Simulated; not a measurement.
## Pr3AlP (model structure): optical spectrum from first principles

What colour and refractive index does Pr3AlP (model structure) have at this level of theory? The structure is a model built here, which may or may not match a known phase. It was built so: All In replaced by Al and N replaced by P in the Pm-3m structure of Pr3InN.

Main program and level: unnamed code; DFT, PBE, plane-wave PAW, default files, scalar-relativistic, independent-particle optical response without local fields.

In doubt: a part-filled 4f shell, where there is one, can sit in one of many states, so energies may not be the lowest and differences between runs may mislead; derivatives with an open 4f shell can jump between states, which bears on forces and vibrations.

## Step 1: Starting point

Symmetry: Pm-3m, No. 221, cubic system. The conventional cell has a = 5.092 Å, b = 5.092 Å, c = 5.092 Å, α = 90.00°, β = 90.00°, γ = 90.00°. Pr has 2 P at 2.55 Å and 4 Al at 3.60 Å and 8 Pr at 3.60 Å nearest. P has 6 Pr at 2.55 Å nearest. Nearest to Al lie 12 Pr at 3.60 Å. All In replaced by Al and N replaced by P in the Pm-3m structure of Pr3InN. Farther neighbours are not listed.

## Step 2: Relaxation

The structure was built or cut out here, so it is relaxed before any spectrum is computed.

This step: DFT, PBE, plane-wave PAW, default files, scalar-relativistic, relaxation.

input.yaml

```yaml
crystal:
  lattice:
    - [5.09177281, 0.0, 0.0]
    - [0.0, 5.09177281, 0.0]
    - [0.0, 0.0, 5.09177281]
  atoms:
    - { symbol: Pr, position: [0.5, 0.0, 0.5], spin: 2.0 }
    - { symbol: Pr, position: [0.0, 0.5, 0.5], spin: 2.0 }
    - { symbol: Pr, position: [0.5, 0.5, 0.0], spin: 2.0 }
    - { symbol: P, position: [0.5, 0.5, 0.5] }
    - { symbol: Al, position: [0.0, 0.0, 0.0] }
magnetization:
  spin_polarized: true
kpoints:
  mp_grid: { grid: [5, 5, 5] }
scf:
  occupations: { method: fermi_dirac, width: 0.05 }
hamiltonian:
  xc: pbe
  pseudopotentials: { kind: paw }
output:
  forces: true
  stress: true
relax:
  f_tol: 0.02
  max_steps: 50
  cell: {}
```

Started as:

```bash
$ dft run input.yaml --threads 2 --pin off --max-ram 5120MiB --backend cpu --events-out ev --progress --plain --runs-dir out
```

Numbers of over 12 decimals in the logs are rounded to 6 here.

The program printed:

```text
Warning: where an SCF of this run starts from atoms to list the orders of its open shells, Pr (sites 0, 1, 2, from 0) starts with 2.02 μB on its 4f shell, in the place of the 2.00 μB that the deck gives it: an open f shell starts with all that it can hold by Hund's first rule. To start from spheres of the given moment, type scf.initial_density.shell_occupations: []
band count auto-derived: 49 (N_el = 47.0; filled up to band 24; 32 by the electrons, moments and atoms)
Engine: dft, aarch64-unknown-linux-gnu
Pseudopotentials: kind: paw
Pseudopotential: Pr, paw, valence charge 13, recommended cutoff 420 eV (normal), Pr.paw
Pseudopotential: P, paw, valence charge 5, recommended cutoff 420 eV (normal), P.paw
Pseudopotential: Al, paw, valence charge 3, recommended cutoff 420 eV (normal), Al.paw
Functional definition: PBE
  parameter kappa = 0.804
  parameter beta = 0.066725
  exchange = pbe_x(kappa = kappa, mu = beta*pi^2/3)
  correlation = pbe_c(beta = beta)
Crystal: 5 atoms, lattice volume = 132.010 Å³
Basis set: ecut = 420 eV, 2553 PW (Γ), exchange–correlation on 72×72×72 points (8 copies of the dense FFT grid, shifted against one another)
Bands: 49, of which v1, the nominal top of the filled ones, is band 24 counted from 1 (23 counted from 0)
Symmetry: 48 space group operations
Space group: Pm-3m (ITA 221), of the structure as read, at distance tolerance 5.1e-5 Å
Magnetic group: BNS 221.92 (UNI 1594), of the structure as read, at distance tolerance 5.1e-5 Å
k-points: 10 of 125
Non-local potential: Pr, projectors of the file, l = 0: 3, l = 1: 2, l = 2: 2, l = 3: 3
Non-local potential: P, projectors of the file, l = 0: 2, l = 1: 2, l = 2: 2
Non-local potential: Al, projectors of the file, l = 0: 2, l = 1: 2, l = 2: 1
PAW form: soft (Blöchl's): semilocal exchange-correlation on the pseudo side does not see the compensation charge
PAW one-centre angular grid: Pr, 590 points (default); XC on 64 Gauss nodes
PAW one-centre angular grid: P, 110 points (default); XC on 64 Gauss nodes
PAW one-centre angular grid: Al, 110 points (default); XC on 64 Gauss nodes
Initial density: superposition of atomic densities (chi_scale 0.1, normalization cell, long waves kept (reshape's long-wave potential 0.00 eV rms))
Starting moments: Σ|m| = 6 μB on 3 of 5 sites
Initial wavefunctions: pseudopotential atomic-orbital guess
Functional: x = pbe(κ = 0.804, μ = 0.219515), c = pbe(β = 0.066725)
SCF iter   1: F=—  HF=-22098.180094 eV  |F-HF|=—  |Δ(HF+E_count)|=         —  Δρ=3.18e-2 (↑3.07e-2 ↓3.18e-2)  dr2=5.76e0  dr2_m=7.69e-1  M=5.614 μB ∫|m|=5.661 μB  β_m=0.30  ethr=3.10e-3  ⟨swp⟩=6.2  Hψ=4022  notcnv=0
Mixer restart at iter 1: flushing history
preconditioner: auto → Kerker (q_TF=auto, 2.297 Å⁻¹)  [metal: Δε(μ)=0.002 eV  Ē_g=10.800 eV  σ=0.050 eV  W_gap=0.01  n_scr=26 (ndim 8)  ℏωp=20.7 eV  f_vac=0.000  D(μ)=38.45/eV (n_scr^D=846)]
spin=Collinear: Kerker preconditioning applied to the charge; magnetization (m = ρ↑ − ρ↓) channel mixes plain (no charge-response kernel on spin).
SCF iter   2: F=—  HF=-22097.973515 eV  |F-HF|=—  |Δ(HF+E_count)|=   2.07e-1  Δρ=2.29e-2 (↑2.15e-2 ↓2.29e-2)  dr2=2.94e0  dr2_m=4.00e-1  M=5.731 μB ∫|m|=5.794 μB  β_m=0.61  ethr=3.10e-3  ⟨swp⟩=2.2  Hψ=1491  notcnv=0  defer=53
SCF iter   3: F=—  HF=-22097.912637 eV  |F-HF|=—  |Δ(HF+E_count)|=   6.09e-2  Δρ=6.88e-3 (↑6.88e-3 ↓2.93e-3)  dr2=8.48e-2  dr2_m=1.32e-2  M=5.907 μB ∫|m|=6.070 μB  β_m=0.80  ethr=3.10e-3  ⟨swp⟩=2.6  Hψ=1832  notcnv=0  defer=65
SCF iter   4: F=—  HF=-22098.225812 eV  |F-HF|=—  |Δ(HF+E_count)|=         —  Δρ=9.06e-3 (↑9.06e-3 ↓1.47e-3)  dr2=4.91e-2  dr2_m=2.90e-2  M=6.086 μB ∫|m|=6.277 μB  β_m=1.00  ethr=1.81e-4  ⟨swp⟩=3.1  Hψ=2139  notcnv=0  defer=81
Mixer restart at iter 4: flushing history
SCF iter   5: F=—  HF=-22098.133522 eV  |F-HF|=—  |Δ(HF+E_count)|=   9.23e-2  Δρ=1.13e-3 (↑1.13e-3 ↓7.56e-4)  dr2=2.79e-3  dr2_m=4.22e-4  M=6.103 μB ∫|m|=6.298 μB  β_m=0.80  ethr=1.06e-4  ⟨swp⟩=3.0  Hψ=2209  notcnv=0  defer=81
SCF iter   6: F=—  HF=-22098.131237 eV  |F-HF|=—  |Δ(HF+E_count)|=   2.28e-3  Δρ=1.43e-3 (↑1.43e-3 ↓3.35e-4)  dr2=3.80e-3  dr2_m=6.10e-4  M=6.144 μB ∫|m|=6.342 μB  β_m=0.70  ethr=5.94e-6  ⟨swp⟩=2.4  Hψ=1849  notcnv=0  defer=81
SCF iter   7: F=—  HF=-22098.132066 eV  |F-HF|=—  |Δ(HF+E_count)|=   8.29e-4  Δρ=6.38e-4 (↑6.38e-4 ↓2.80e-4)  dr2=1.11e-3  dr2_m=9.84e-5  M=6.145 μB ∫|m|=6.345 μB  β_m=0.62  ethr=5.94e-6  ⟨swp⟩=2.5  Hψ=1915  notcnv=0  defer=81
SCF iter   8: F=—  HF=-22098.132992 eV  |F-HF|=—  |Δ(HF+E_count)|=   9.26e-4  Δρ=1.75e-4 (↑1.75e-4 ↓1.02e-4)  dr2=8.19e-5  dr2_m=8.96e-6  M=6.168 μB ∫|m|=6.370 μB  β_m=0.92  ethr=2.36e-6  ⟨swp⟩=2.0  Hψ=1853  notcnv=0  defer=81
SCF iter   9: F=—  HF=-22098.151504 eV  |F-HF|=—  |Δ(HF+E_count)|=   1.85e-2  Δρ=4.60e-5 (↑4.60e-5 ↓3.04e-5)  dr2=1.08e-5  dr2_m=3.84e-7  M=6.184 μB ∫|m|=6.388 μB  β_m=0.92  ethr=1.74e-7  ⟨swp⟩=2.9  Hψ=1643  notcnv=0  defer=81
SCF iter  10: F=—  HF=-22098.151507 eV  |F-HF|=—  |Δ(HF+E_count)|=   3.16e-6  Δρ=2.00e-5 (↑2.00e-5 ↓1.42e-5)  dr2=1.82e-6  dr2_m=1.00e-7  M=6.183 μB ∫|m|=6.387 μB  β_m=0.96  ethr=2.30e-8  ⟨swp⟩=3.0  Hψ=1675  notcnv=0  defer=81
SCF iter  11: F=—  HF=-22098.151508 eV  |F-HF|=—  |Δ(HF+E_count)|=   8.66e-7  Δρ=7.61e-6 (↑7.61e-6 ↓3.19e-6)  dr2=6.44e-8  dr2_m=1.98e-8  M=6.183 μB ∫|m|=6.387 μB  β_m=0.98  ethr=3.86e-9  ⟨swp⟩=2.2  Hψ=1412  notcnv=0  defer=81
SCF iter  12: F=—  HF=-22098.151508 eV  |F-HF|=—  |Δ(HF+E_count)|=   1.47e-7  Δρ=2.77e-6 (↑2.77e-6 ↓1.20e-6)  dr2=1.15e-8  dr2_m=2.57e-9  M=6.184 μB ∫|m|=6.388 μB  β_m=0.99  ethr=1.37e-10  ⟨swp⟩=2.5  Hψ=1548  notcnv=0  defer=81
SCF iter  13: F=-22098.151508 eV  HF=-22098.151508 eV  |F-HF|=5.84e-8  |Δ(HF+E_count)|=   3.17e-8  Δρ=6.42e-6 (↑6.42e-6 ↓8.04e-7)  dr2=6.29e-8  dr2_m=1.20e-8  M=6.184 μB ∫|m|=6.388 μB  ethr=2.45e-11  ⟨swp⟩=2.5  Hψ=2798  notcnv=0
SCF 1 converged in 13 iterations: F = -22098.151508 eV  dr2 = 6.29e-8
  greatest PAW one-centre occupation: 0.984 electrons in one spin orbital (limit 2), on the Pr atom at site 2 (counted from 0), in its partial waves of l = 0
relax step   1: F+E_penalty+E_count = -22098.15150829 eV  Δ(F+E_penalty+E_count) = +0.000e0 eV  max|allowed force component| = 2.371e-29 eV/Å  Δτ_max = 0.0000 Å  P = +10.747 GPa  Ω = 132.010 Å³  (13 SCF iters, dr2 threshold 1.00e-7 eV, accepted)
Crystal: 5 atoms, lattice volume = 152.273 Å³
Basis set: ecut = 420 eV, 2945 PW (Γ), exchange–correlation on 72×72×72 points (8 copies of the dense FFT grid, shifted against one another)
Initial density: handed on by an earlier stage of this run
[...]
SCF iter   6: F=—  HF=-22099.002923 eV  |F-HF|=—  |Δ(HF+E_count)|=   5.84e-5  Δρ=4.72e-5 (↑4.72e-5 ↓2.19e-5)  dr2=6.74e-6  dr2_m=4.76e-7  M=7.132 μB ∫|m|=7.360 μB  β_m=0.95  ethr=1.65e-7  ⟨swp⟩=2.0  Hψ=1522  notcnv=0
SCF iter   7: F=—  HF=-22099.002926 eV  |F-HF|=—  |Δ(HF+E_count)|=   3.24e-6  Δρ=8.21e-6 (↑8.21e-6 ↓5.66e-6)  dr2=2.54e-7  dr2_m=1.64e-8  M=7.133 μB ∫|m|=7.361 μB  β_m=0.98  ethr=1.43e-8  ⟨swp⟩=2.2  Hψ=1535  notcnv=0
SCF iter   8: F=-22099.002926 eV  HF=-22099.002926 eV  |F-HF|=1.29e-7  |Δ(HF+E_count)|=   1.08e-7  Δρ=8.81e-6 (↑8.81e-6 ↓1.84e-6)  dr2=1.45e-7  dr2_m=2.53e-8  M=7.133 μB ∫|m|=7.361 μB  ethr=5.39e-10  ⟨swp⟩=3.0  Hψ=3308  notcnv=0
SCF 3 converged in 8 iterations: F = -22099.002926 eV  dr2 = 1.45e-7
  greatest PAW one-centre occupation: 0.990 electrons in one spin orbital (limit 2), on the Pr atom at site 2 (counted from 0), in its partial waves of l = 0
relax step   3: F+E_penalty+E_count = -22099.00292600 eV  Δ(F+E_penalty+E_count) = -6.037e-2 eV  max|allowed force component| = 1.396e-29 eV/Å  Δτ_max = 0.0000 Å  P = +0.364 GPa  Ω = 159.543 Å³  energy of the carried Pulay correction = -9.109e-3 eV  (8 SCF iters, dr2 threshold 5.00e-7 eV, accepted)
[...]
relax step   4: F+E_penalty+E_count = -22099.00413965 eV  Δ(F+E_penalty+E_count) = -1.214e-3 eV  max|allowed force component| = 1.024e-29 eV/Å  Δτ_max = 0.0000 Å  P = +0.024 GPa  Ω = 160.876 Å³  energy of the carried Pulay correction = -9.507e-3 eV  (7 SCF iters, dr2 threshold 3.32e-7 eV, accepted)
[...]
relax step   5: F+E_penalty+E_count = -22099.02533844 eV  Δ(F+E_penalty+E_count) = -2.120e-2 eV  max|allowed force component| = 1.037e-29 eV/Å  Δτ_max = 0.0000 Å  P = +0.177 GPa  Ω = 160.876 Å³  stress off target by 1.77e-1 GPa  SCF on the basis re-selected at this cell (its energy is not comparable with the rows above)  (10 SCF iters)
[...]
relax step   6: F+E_penalty+E_count = -22099.02555906 eV  Δ(F+E_penalty+E_count) = -2.206e-4 eV  max|allowed force component| = 8.493e-30 eV/Å  Δτ_max = 0.0000 Å  P = +0.009 GPa  Ω = 161.577 Å³  energy of the carried Pulay correction = -1.841e-4 eV  (7 SCF iters, dr2 threshold 7.83e-8 eV, accepted)
iter 1 solved again at ethr=1.41e-7 eV; its pass at ethr=3.10e-3 eV (dr2=6.61e-5 eV) is discarded
SCF iter   1: F=—  HF=-22099.025832 eV  |F-HF|=—  |Δ(HF+E_count)|=         —  Δρ=3.86e-6 (↑3.86e-6 ↓3.21e-6)  dr2=1.96e-8  dr2_m=4.92e-9  M=7.168 μB ∫|m|=7.397 μB  β_m=0.65  ethr=1.41e-7  ⟨swp⟩=4.2  Hψ=7438  notcnv=0
eigensolver tolerance schedule: the retry pair's looser diagonalisation over-reported the residual by 3363.02 of it (diagonalisation noise at 0.18 of the residual, at the tolerance the schedule requests for it); recorded, not acted on — ethr = c·dr2/N_el stays at c = 1.0e-1
preconditioner: auto → Kerker (q_TF=auto, 2.221 Å⁻¹)  [metal: Δε(μ)=0.000 eV  Ē_g=10.404 eV  σ=0.050 eV  W_gap=0.00  n_scr=26 (ndim 8)  ℏωp=18.6 eV  f_vac=0.000  D(μ)=21.79/eV (n_scr^D=340)]
spin=Collinear: Kerker preconditioning applied to the charge; magnetization (m = ρ↑ − ρ↓) channel mixes plain (no charge-response kernel on spin).
SCF iter   2: F=—  HF=-22099.025827 eV  |F-HF|=—  |Δ(HF+E_count)|=   4.75e-6  Δρ=1.32e-6 (↑1.32e-6 ↓1.24e-6)  dr2=3.32e-9  dr2_m=3.79e-10  M=7.168 μB ∫|m|=7.397 μB  β_m=0.65  ethr=4.18e-11  ⟨swp⟩=3.4  Hψ=1742  notcnv=0
SCF iter   3: F=—  HF=-22099.025827 eV  |F-HF|=—  |Δ(HF+E_count)|=   1.30e-8  Δρ=2.02e-7 (↑2.02e-7 ↓2.01e-7)  dr2=2.08e-10  dr2_m=1.43e-11  M=7.168 μB ∫|m|=7.397 μB  β_m=0.72  ethr=7.07e-12  ⟨swp⟩=2.0  Hψ=1456  notcnv=0
SCF iter   4: F=—  HF=-22099.025827 eV  |F-HF|=—  |Δ(HF+E_count)|=  1.67e-10  Δρ=2.85e-7 (↑2.85e-7 ↓8.39e-8)  dr2=1.18e-10  dr2_m=3.60e-11  M=7.168 μB ∫|m|=7.397 μB  β_m=0.79  ethr=1.00e-12  ⟨swp⟩=2.1  Hψ=1341  notcnv=0
SCF iter   5: F=—  HF=-22099.025827 eV  |F-HF|=—  |Δ(HF+E_count)|=  1.96e-10  Δρ=1.98e-7 (↑1.98e-7 ↓3.45e-8)  dr2=7.50e-11  dr2_m=1.34e-11  M=7.168 μB ∫|m|=7.397 μB  β_m=0.90  ethr=1.00e-12  ⟨swp⟩=1.9  Hψ=1222  notcnv=0
SCF iter   6: F=—  HF=-22099.025827 eV  |F-HF|=—  |Δ(HF+E_count)|=  1.20e-10  Δρ=8.14e-8 (↑8.14e-8 ↓1.56e-8)  dr2=1.29e-11  dr2_m=2.35e-12  M=7.168 μB ∫|m|=7.397 μB  β_m=0.95  ethr=1.00e-12  ⟨swp⟩=2.4  Hψ=1465  notcnv=0
SCF iter   7: F=—  HF=-22099.025827 eV  |F-HF|=—  |Δ(HF+E_count)|=  1.09e-11  Δρ=3.53e-8 (↑3.53e-8 ↓5.18e-9)  dr2=2.44e-12  dr2_m=4.96e-13  M=7.168 μB ∫|m|=7.397 μB  β_m=0.97  ethr=1.00e-12  ⟨swp⟩=1.1  Hψ=981  notcnv=0
SCF iter   8: F=-22099.025827 eV  HF=-22099.025827 eV  |F-HF|=5.09e-11  |Δ(HF+E_count)|=  2.18e-11  Δρ=1.45e-7 (↑1.45e-7 ↓1.55e-8)  dr2=3.79e-11  dr2_m=7.70e-12  M=7.168 μB ∫|m|=7.397 μB  ethr=1.00e-12  ⟨swp⟩=3.0  Hψ=2698  notcnv=0
SCF 7 converged in 8 iterations: F = -22099.025827 eV  dr2 = 3.79e-11
relax step   7: F+E_penalty+E_count = -22099.02582727 eV  Δ(F+E_penalty+E_count) = -2.682e-4 eV  max|allowed force component| = 6.008e-30 eV/Å  Δτ_max = 0.0000 Å  P = +0.009 GPa  Ω = 161.577 Å³  stress off target by 8.53e-3 GPa  SCF on the basis re-selected at this cell (its energy is not comparable with the rows above)  (8 SCF iters)
basis re-selected at this cell: Δ(F+E_penalty+E_count) = -2.682e-4 eV, ΔP = -0.000 GPa vs the last step (what re-selecting the basis moved, of the pressure what is left beyond the Pulay correction that the steps carried, after the strain that the cell walked since its last selection, with what the two solves' SCF thresholds leave and, on support functions, any second-order correction that the steps lacked; it is no m [...]
SCF converged after 8 iterations
Magnetization: 7.1684 μB (27.0842 up, 19.9158 down)
Absolute magnetization: 7.3952 μB (∫|ρ↑−ρ↓|, with the PAW one-centre terms)
Spin contamination: 0.0699 ħ² per cell (⟨S²⟩ above its minimum at these occupations)
Per-site moments (μB) at R_I (Å): [(2.123943, 1.123363), (2.123943, 1.123363), (2.123943, 1.123363), (-0.052938, 1.123363), (-0.050315, 1.588675)]
Free energy (F): -22099.025827 eV
Harris-Foulkes:  -22099.025827 eV  (|F-HF|=5.09e-11)
Internal energy: -22098.852267 eV  (E = F + TS)
E sigma→0 (E₀):  -22098.939047 eV
Entropy (-TS):   -0.173560 eV (-34.712 meV/atom)
Fermi energy:    8.662790 eV
--- Per-component energies (eV) ---
  E_band       = -169.667004
  E_kinetic    = 1114.142646
  E_local      = -2604.064189  (includes V_loc(G=0)·N_el)
  E_nonlocal   = 244.186287
  E_hartree    = 957.644891
  E_xc         = -766.194619
  E_vxc        = -818.092675  (∫ρ·V_xc dr)
  E_paw        = -17973.237130  (= ΣΔE_a)
  E_vpaw       = -21.129195  (= ΣTr[D̂ρ^β])
  E_aug_tail   = 0.000001  (compensation charges beyond the density's cutoff)
  E_ewald      = -3071.330154
  E_smearing   = -0.173560  (= −TS)
  E_closure    = 0.000000  (closes the sum)
  Σ components = -22099.025827   (vs F -22099.025827, Δ=0.00e0)
--- Forces (eV/Å), atoms counted from 1 ---
  atom   1  Pr     0.00000000     0.00000000    -0.00000000
  atom   2  Pr     0.00000000     0.00000000    -0.00000000
  atom   3  Pr     0.00000000     0.00000000    -0.00000000
  atom   4  P      0.00000000    -0.00000000    -0.00000000
  atom   5  Al    -0.00000000     0.00000000     0.00000000
  max |Σ_I F_I| component: 1.73e-29 eV/Å
--- Stress (GPa, compression-positive) ---
        0.008533       0.000000      -0.000000
        0.000000       0.008533       0.000000
       -0.000000       0.000000       0.008533
  P = ⅓ Tr σ = 0.0085 GPa (0.085 kbar)
--- Relaxed structure (5 steps of the walk, 5 accepted, 2 SCFs on fresh bases) ---
  F+E_penalty+E_count = -22099.02582727 eV   max|allowed force component| = 6.008e-30 eV/Å   (the final SCF, on the basis selected at the relaxed cell)
  cell:  # Å, volume = 161.5765 Å³
    - [5.446608, 0, 0]
    - [0, 5.446608, 0]
    - [0, 0, 5.446608]
  atoms:
    - { symbol: Pr, position: [0.5, 0, 0.5] }
    - { symbol: Pr, position: [0, 0.5, 0.5] }
    - { symbol: Pr, position: [0.5, 0.5, 0] }
    - { symbol: P, position: [0.5, 0.5, 0.5] }
    - { symbol: Al, position: [0, 0, 0] }
```

Wall time 47 s (2 threads of Arm Neoverse V1, shared host); peak memory 0.53 GiB.

The steps of the relaxation:

```tsv
step	energy less that of the first step (eV)	largest force component (eV/Å)	pressure (GPa)	volume (Å³)
1	0.0000	0.0000	10.75	132.01
2	-0.7910	0.0000	2.46	152.27
3	-0.8514	0.0000	0.36	159.54
4	-0.8526	0.0000	0.02	160.88
5*	-0.8738	0.0000	0.18	160.88
6	-0.8741	0.0000	0.01	161.58
7*	-0.8743	0.0000	0.01	161.58
```

Relaxation steps marked * repeat the geometry before them on a plane-wave basis chosen anew for their cell, so energy and pressure can jump there.

The run keeps the 48 symmetry operations that it works with, so distortions that break them were not tested.

```tsv
conventional cell, symmetrised	before	after	change
a (Å)	5.092	5.447	+7.0 %
b (Å)	5.092	5.447	+7.0 %
c (Å)	5.092	5.447	+7.0 %
volume (Å³/atom)	26.40	32.32	+22.4 %
```

Final coordinates:

```xyz
5
Lattice="5.4466 0.0000 0.0000 0.0000 5.4466 0.0000 0.0000 0.0000 5.4466" Properties=species:S:1:pos:R:3 pbc="T T T"
Pr    2.7233    0.0000    2.7233
Pr    0.0000    2.7233    2.7233
Pr    2.7233    2.7233    0.0000
P     2.7233    2.7233    2.7233
Al    0.0000    0.0000    0.0000
```

The relaxation ends with a pressure of 0.01 GPa.

(Part 1 of 3 ends here.)

[Logs are printed without paths, hosts, clocks, repeated set-up lines and the standing remarks that a program may print on its own settings, such as how far it seeks lower states.]

[Hosts, paths, dates, database ids (printed as entryN), source tags and the programs' standing remarks are cut or masked in the printed files.]
